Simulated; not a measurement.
# Simulated STM of Pd(111)-(√3×√3)R30°-F, hcp site, part 3 of 4

Aim: Tersoff-Hamann images and vacuum spectra of Pd(111)-(√3×√3)R30°-F, hcp site.

Plane-wave DFT, LDA, built-in PAW (the session's first sound run).

So far, work function, upper face (eV): step 2 (relaxing the slab) 6.77; step 3 (band densities for the images) 6.78.

## Step 4: Another functional: hamiltonian.xc = "pbe"

This step: plane-wave DFT, PBE, built-in PAW; Tersoff-Hamann images, but for the change named below.

The geometry is kept and the functional is PBE; other changes against the main runs: but for the change named below files.

Input file input.yaml:

```yaml
crystal:
  lattice:
    - [4.7642575497, 0.0, 0.0]
    - [2.3821287749, 4.1259680682, 0.0]
    - [0.0, 0.0, 24.9514516457]
  atoms:
    - { symbol: Pd, position: [-1.7e-09, 0.0, 0.3406615423] }
    - { symbol: Pd, position: [0.333333335, 0.3333333317, 0.3406615423] }
    - { symbol: Pd, position: [0.6666666667, 0.6666666683, 0.3406615423] }
    - { symbol: Pd, position: [0.0, 0.6666666667, 0.4306720386] }
    - { symbol: Pd, position: [0.3333333333, 0.0, 0.4306720386] }
    - { symbol: Pd, position: [0.6666666667, 0.3333333333, 0.4306720386] }
    - { symbol: Pd, position: [0.0, 0.3333333333, 0.5178894725] }
    - { symbol: Pd, position: [0.3333333333, 0.6666666667, 0.5178894725] }
    - { symbol: Pd, position: [0.6666666667, 0.0, 0.5168366379] }
    - { symbol: Pd, position: [0.0015582716, 0.0, 0.6051299469] }
    - { symbol: Pd, position: [0.3317750617, 0.334891605, 0.6051299469] }
    - { symbol: Pd, position: [0.6666666667, 0.665108395, 0.6051299469] }
    - { symbol: F, position: [0.6666666667, 1.0, 0.6664897199] }
kpoints:
  mp_grid: { grid: [18, 18, 1] }
hamiltonian:
  xc: pbe
scf:
  occupations: { method: fermi_dirac, width: 0.05 }
  convergence: { dr2_threshold: 1.0e-09 }
  n_extra_bands: 26
efield:
  axis: 3
  dipole_correction: true
  ramp_position: 0.97
  ramp_width: 0.06
output:
  band_densities: [{ e_range: [-1.0, 0] }, { e_range: [0, 1.0] }]
  write_potential: true
  write_density: true
  volumetric_format: npy
basis:
  ecutwfc: "600 eV"
```

Command:

```console
> dft run input.yaml --threads 4 --pin off --max-ram 12288MiB --backend cpu --events-out ev --progress --plain --runs-dir out
```

Numbers of over 12 decimals in the logs are rounded to 6 here.

The program printed:

```text
[...]
Crystal: 13 atoms, lattice volume = 490.475 Å³
Basis set: ecut = 600 eV, 16467 PW (Γ)
Bands: 138, of which v1, the nominal top of the filled ones, is band 112 counted from 1 (111 counted from 0)
Symmetry: 6 space group operations
[...]
k-points: 37 of 324 (time reversal used)
[...]
SCF iter   1: F=—  HF=-84478.259289 eV  |F-HF|=—  |Δ(HF+E_count)|=         —  Δρ=9.71e-3  dr2=3.42e0  ethr=1.77e-3  p=-0.136 e·Å  D=-5.02e-2 V/Å  ΔV_dip=1.25 eV  dr2_dipole=5.94e-1  V_vac-E_F(+/−)=6.12/4.87 eV  ⟨swp⟩=7.3  Hψ=23763  notcnv=0  defer=356
[...]
SCF iter  15: F=-84478.181199 eV  HF=-84478.181199 eV  |F-HF|=9.17e-10  |Δ(HF+E_count)|=  2.91e-11  Δρ=2.44e-7  dr2=7.89e-10  ethr=1.00e-12  p=-0.126 e·Å  D=-4.64e-2 V/Å  ΔV_dip=1.16 eV  dr2_dipole=2.87e-12  V_vac-E_F(+/−)=6.40/5.24 eV  ⟨swp⟩=18.8  Hψ=23868  notcnv=0
SCF 1 converged in 15 iterations: F = -84478.181199 eV  dr2 = 7.89e-10
[...]
SCF converged after 15 iterations
Free energy (F): -84478.181199 eV
[...]
Internal energy: -84477.921839 eV  (E = F + TS)
E sigma→0 (E₀):  -84478.051519 eV
Entropy (-TS):   -0.259360 eV (-19.951 meV/atom)
Fermi energy:    3.619428 eV
Dipole field:    D = -0.046369 V/Å  (p = -0.125686 e·Å, saw-weighted, corrected)
Work function:   Φ+ = 6.3972 eV   Φ− = 5.2402 eV
[...]
--- Band table (eV; the first three rows and the last of 37) ---
  k-point 0: bands = [... 108 lower, 3.3571, 3.3571, 3.4014, 3.4331, 3.4331, 3.5415, 3.5415, 4.5073, ... 22 higher]
  k-point 1: bands = [... 108 lower, 3.3637, 3.3839, 3.4252, 3.4532, 3.4849, 3.5193, 3.5465, 4.6327, ... 22 higher]
  k-point 2: bands = [... 108 lower, 3.3824, 3.4120, 3.4780, 3.5233, 3.5381, 3.5981, 3.6187, 4.9154, ... 22 higher]
  k-point 36: bands = [... 108 lower, 3.2328, 3.2413, 3.2564, 3.2564, 3.6007, 3.6007, 3.6222, 3.7181, ... 22 higher]
--- Band densities, each state counted as filled ---
  window                                       electrons  max residual (eV)  cut levels
  e_range: [-1, 0]                             27.067901             3.9e-6           0
  e_range: [0, 1]                               8.018519             4.7e-4           0
```

It took 3.3 min on 4 threads of Arm Neoverse V2, shared host; peak memory 5.3 GiB.

Numbers from this step:

| Item | Value |
| --- | --- |
| energy at zero smearing | -84478.0515 eV |
| work function, upper face | 6.397 eV |
| work function, lower face | 5.240 eV |
| dipole along the normal | -0.1257 e·Å |
| decay constant at -1 V | 1.456 Å⁻¹ |
| decay constant at +1 V | 1.331 Å⁻¹ |
| step between the vacuum levels | 1.157 eV |

Tip height over the top atom over a1 and a2. Constant current at the density 3.474e-06 e/Å^3, sample bias -1 V.

Ten even steps from '_' (2.67 Å) to '@' (3.31 Å):
```
++--::......::==++**%%%%@@@@@@@@@@%%##**
++==::......::--==++##%%%%@@@@@@@@%%##**
++==--....__..::--==**##%%%%@@@@%%%%##**
++==--....____..::--==**####%%%%%%%%##**
++==--....______..::--==++**########****
==--::....________..::--==++++********++
==--::....__________..::::--====++++++==
--::::....____________....::------====--
::::......____________........::::::::::
........................................
____........::::::::::::::......________
______....::------====----::::....______
______..::::--====++++++====--::....____
______..::--==++++********++==--::....__
______..::--==++**########****++==--....
..____..::--==**####%%%%%%%%##**++==--..
....__..::--==**##%%%%@@@@%%%%##**++==--
::......::--==++##%%%%@@@@@@@@%%##**++==
--::......::==++**%%%%@@@@@@@@@@%%##**++
==--::....::--==**##%%@@@@@@@@@@@@%%##++
```
Columns: a1 from 0 to 0.95; rows upwards: a2 from 0 to 0.95.

Tip height over the top atom over a1 and a2. Constant current at the density 4.506e-06 e/Å^3, sample bias +1 V.

Ten even steps from '0' (2.78 Å) to '9' (3.26 Å):
```
43211123567899999876
53211112456789999876
54210011345678898876
54210001234567888776
54210000123456677766
43210000012334566655
33210000001123444444
32210000000112233333
21111000000011122222
11111111111111111111
00011122222211110000
00011223333332210000
00011234444443321000
00012334566655432100
00012345667776654210
00012345678887765421
10011345678898876542
21111245678999987653
32111235678999998764
42111234678999998865
```
Columns: a1 from 0 to 0.95; rows upwards: a2 from 0 to 0.95.

The work function comes to 6.40 eV, -0.39 eV from the first level.

## Step 5: Another functional: hamiltonian.xc = "rpbe"

This step: plane-wave DFT, RPBE, built-in PAW; Tersoff-Hamann images, but for the change named below.

The geometry is kept and the functional is RPBE; other changes against the main runs: but for the change named below files.

input.yaml, as its differences from that of step 4:

```diff
@@ -22,3 +22,3 @@
 hamiltonian:
-  xc: pbe
+  xc: rpbe
 scf:
```

The program printed:

```text
[...]
Crystal: 13 atoms, lattice volume = 490.475 Å³
Basis set: ecut = 600 eV, 16467 PW (Γ)
Bands: 138, of which v1, the nominal top of the filled ones, is band 112 counted from 1 (111 counted from 0)
Symmetry: 6 space group operations
[...]
k-points: 37 of 324 (time reversal used)
[...]
SCF iter   1: F=—  HF=-84573.214789 eV  |F-HF|=—  |Δ(HF+E_count)|=         —  Δρ=1.06e-2  dr2=3.26e0  ethr=1.77e-3  p=-0.136 e·Å  D=-5.02e-2 V/Å  ΔV_dip=1.25 eV  dr2_dipole=5.54e-1  V_vac-E_F(+/−)=6.08/4.83 eV  ⟨swp⟩=7.4  Hψ=23700  notcnv=0  defer=345
[...]
SCF iter  15: F=-84573.124529 eV  HF=-84573.124529 eV  |F-HF|=4.66e-10  |Δ(HF+E_count)|=  1.60e-10  Δρ=3.11e-7  dr2=9.98e-10  ethr=1.00e-12  p=-0.129 e·Å  D=-4.77e-2 V/Å  ΔV_dip=1.19 eV  dr2_dipole=8.17e-13  V_vac-E_F(+/−)=6.24/5.05 eV  ⟨swp⟩=18.2  Hψ=23203  notcnv=0
SCF 1 converged in 15 iterations: F = -84573.124529 eV  dr2 = 9.98e-10
[...]
SCF converged after 15 iterations
Free energy (F): -84573.124529 eV
[...]
Internal energy: -84572.865913 eV  (E = F + TS)
E sigma→0 (E₀):  -84572.995221 eV
Entropy (-TS):   -0.258615 eV (-19.893 meV/atom)
Fermi energy:    3.769104 eV
Dipole field:    D = -0.047663 V/Å  (p = -0.129192 e·Å, saw-weighted, corrected)
Work function:   Φ+ = 6.2381 eV   Φ− = 5.0488 eV
[...]
--- Band table (eV; the first three rows and the last of 37) ---
  k-point 0: bands = [... 108 lower, 3.5065, 3.5065, 3.5514, 3.5824, 3.5824, 3.6885, 3.6885, 4.6881, ... 22 higher]
  k-point 1: bands = [... 108 lower, 3.5133, 3.5330, 3.5747, 3.6024, 3.6350, 3.6698, 3.6939, 4.8110, ... 22 higher]
  k-point 2: bands = [... 108 lower, 3.5323, 3.5610, 3.6260, 3.6733, 3.6882, 3.7500, 3.7689, 5.0911, ... 22 higher]
  k-point 36: bands = [... 108 lower, 3.3888, 3.3951, 3.4055, 3.4055, 3.7601, 3.7601, 3.7691, 3.8754, ... 22 higher]
--- Band densities, each state counted as filled ---
  window                                       electrons  max residual (eV)  cut levels
  e_range: [-1, 0]                             27.080247             4.5e-6           0
  e_range: [0, 1]                               7.969136             5.0e-4           0
```

Wall time 3.3 min (4 threads); peak memory 5.3 GiB.

Numbers from this step:

```yaml
energy_at_zero_smearing: -84572.9952 eV
work_function_upper_face: 6.238 eV
work_function_lower_face: 5.049 eV
dipole_along_the_normal: -0.1292 e·Å
decay_constant_at_minus_1_v: 1.438 Å⁻¹
decay_constant_at_plus_1_v: 1.312 Å⁻¹
step_between_the_vacuum_levels: 1.189 eV
```

Tip height over the top atom over a1 and a2. Constant current at the density 3.984e-06 e/Å^3, sample bias -1 V.

Ten even steps from '_' (2.67 Å) to '@' (3.31 Å):
```
++--::......::==++**%%%%@@@@@@@@@@%%##**
++==::......::--==++##%%%%@@@@@@@@%%##**
++==--....__..::--==**##%%%%@@@@%%%%##**
++==--....____..::--==**####%%%%%%%%##**
++==--::..______..::--==++**########****
====::....________..::--==++++********++
==--::....__________..::::--====++++++==
--::::....____________....::------====--
::::........__________........::::::::::
........................................
____........::::::::::::::........______
______....::------====----::::....______
______..::::--====++++++====--::....____
______..::--==++++********++====::....__
______..::--==++**########****++==--::..
..____..::--==**####%%%%%%%%##**++==--..
....__..::--==**##%%%%@@@@%%%%##**++==--
::......::--==++##%%%%@@@@@@@@%%##**++==
--::......::==++**%%%%@@@@@@@@@@%%##**++
==--::....::--==**##%%@@@@@@@@@@@@%%##++
```
Columns: a1 from 0 to 0.95; rows upwards: a2 from 0 to 0.95.

Tip height over the top atom over a1 and a2. Constant current at the density 5.191e-06 e/Å^3, sample bias +1 V.

Ten even steps from '0' (2.78 Å) to '9' (3.26 Å):
```
43211123567899999876
53211112456789999876
54210012345678898876
54210001234567888776
54210000123456677766
43210000012344566655
33210000001123444544
32210000000112233333
21111000000011122222
11111111111111111111
00011122222211110000
00011223333332210000
00011234445443321000
00012344566655432100
00012345667776654210
00012345678887765421
10012345678898876542
21111245678999987653
32111235678999998764
42111234678999998865
```
Columns: a1 from 0 to 0.95; rows upwards: a2 from 0 to 0.95.

The work function comes to 6.24 eV, -0.55 eV from the first level.

## Step 6: A changed input

This step: plane-wave DFT, LDA, built-in PAW; Tersoff-Hamann images.

A run with a changed input: it repeats the earlier run that gave the images with kpoints.mp_grid.grid from [18, 18, 1] to [4, 4, 1]; its output block differs too.

input.yaml, as its differences from that of step 5:

```diff
@@ -20,5 +20,5 @@
 kpoints:
-  mp_grid: { grid: [18, 18, 1] }
+  mp_grid: { grid: [4, 4, 1] }
 hamiltonian:
-  xc: rpbe
+  xc: lda
 scf:
```

The program printed:

```text
[...]
Crystal: 13 atoms, lattice volume = 490.475 Å³
Basis set: ecut = 600 eV, 16467 PW (Γ)
Bands: 138, of which v1, the nominal top of the filled ones, is band 112 counted from 1 (111 counted from 0)
Symmetry: 6 space group operations
[...]
k-points: 4 of 16 (time reversal used)
[...]
SCF iter   1: F=—  HF=-82923.548083 eV  |F-HF|=—  |Δ(HF+E_count)|=         —  Δρ=1.26e-2  dr2=3.29e0  ethr=1.77e-3  p=-0.136 e·Å  D=-5.02e-2 V/Å  ΔV_dip=1.25 eV  dr2_dipole=6.58e-1  V_vac-E_F(+/−)=6.31/5.06 eV  ⟨swp⟩=8.0  Hψ=2621  notcnv=0  defer=33
[...]
SCF iter  17: F=-82923.371076 eV  HF=-82923.371076 eV  |F-HF|=1.46e-10  |Δ(HF+E_count)|=   1.40e-9  Δρ=1.51e-7  dr2=2.41e-10  ethr=1.00e-12  p=-0.125 e·Å  D=-4.61e-2 V/Å  ΔV_dip=1.15 eV  dr2_dipole=9.49e-12  V_vac-E_F(+/−)=6.78/5.63 eV  ⟨swp⟩=16.5  Hψ=2677  notcnv=0
SCF 1 converged in 17 iterations: F = -82923.371076 eV  dr2 = 2.41e-10
[...]
SCF converged after 17 iterations
Free energy (F): -82923.371076 eV
[...]
Internal energy: -82923.137950 eV  (E = F + TS)
E sigma→0 (E₀):  -82923.254513 eV
Entropy (-TS):   -0.233126 eV (-17.933 meV/atom)
Fermi energy:    3.246580 eV
Dipole field:    D = -0.046146 V/Å  (p = -0.125079 e·Å, saw-weighted, corrected)
Work function:   Φ+ = 6.7799 eV   Φ− = 5.6285 eV
[...]
--- Band table (eV) ---
  k-point 0: bands = [... 108 lower, 2.9778, 2.9778, 3.0220, 3.0533, 3.0533, 3.1713, 3.1713, 4.0762, ... 22 higher]
  k-point 1: bands = [... 108 lower, 3.0956, 3.1372, 3.1608, 3.2854, 3.3304, 3.4204, 3.6675, 5.3903, ... 22 higher]
  k-point 2: bands = [... 108 lower, 3.0918, 3.1525, 3.2580, 3.2716, 3.3673, 3.4443, 3.5233, 3.5938, ... 22 higher]
  k-point 3: bands = [... 108 lower, 3.0196, 3.1360, 3.1374, 3.2521, 3.2925, 3.3292, 3.9051, 4.0027, ... 22 higher]
--- Band densities, each state counted as filled ---
  window                                       electrons  max residual (eV)  cut levels
  e_range: [-1, 0]                             25.625000             2.7e-6           0
  e_range: [0, 1]                               9.125000             4.0e-5           0
```

Wall time 25 s (4 threads); peak memory 1.9 GiB; 75 s of CPU time.

```csv
quantity,this run,earlier run,difference
"work function, upper face (eV)",6.780,6.784,-0.0042
"work function, lower face (eV)",5.629,5.661,-0.033
dipole along the normal (e·Å),-0.1251,-0.1220,-0.0031
decay constant at -1 V (Å⁻¹),1.509,1.498,0.011
"corrugation at -1 V, setpoint from 3 Å (Å)",0.7005,0.6363,0.064
decay constant at +1 V (Å⁻¹),1.348,1.363,-0.016
"corrugation at +1 V, setpoint from 3 Å (Å)",0.4193,0.4543,-0.035
```

What moves beyond 0.01 in its unit (for the dipole 0.5 % and 5e-5 e·Å, for corrugations under 0.1 Å a tenth of their size): corrugation at -1 V, setpoint from 3 Å (+0.0642 Å), dipole along the normal (-0.0031 e·Å), corrugation at +1 V, setpoint from 3 Å (-0.035 Å), work function, lower face (-0.0327 eV) and decay constant at +1 V (-0.0158 Å⁻¹), among others.

The change shows in the results, which are not taken further.

[end of part 3 of 4]

[Logs are printed without paths, hosts, clocks, repeated set-up lines and the standing remarks that a program may print on its own settings, such as how far it seeks lower states.]

[Hosts, paths, dates, database ids (printed as entryN), source tags and the programs' standing remarks are cut or masked in the printed files.]
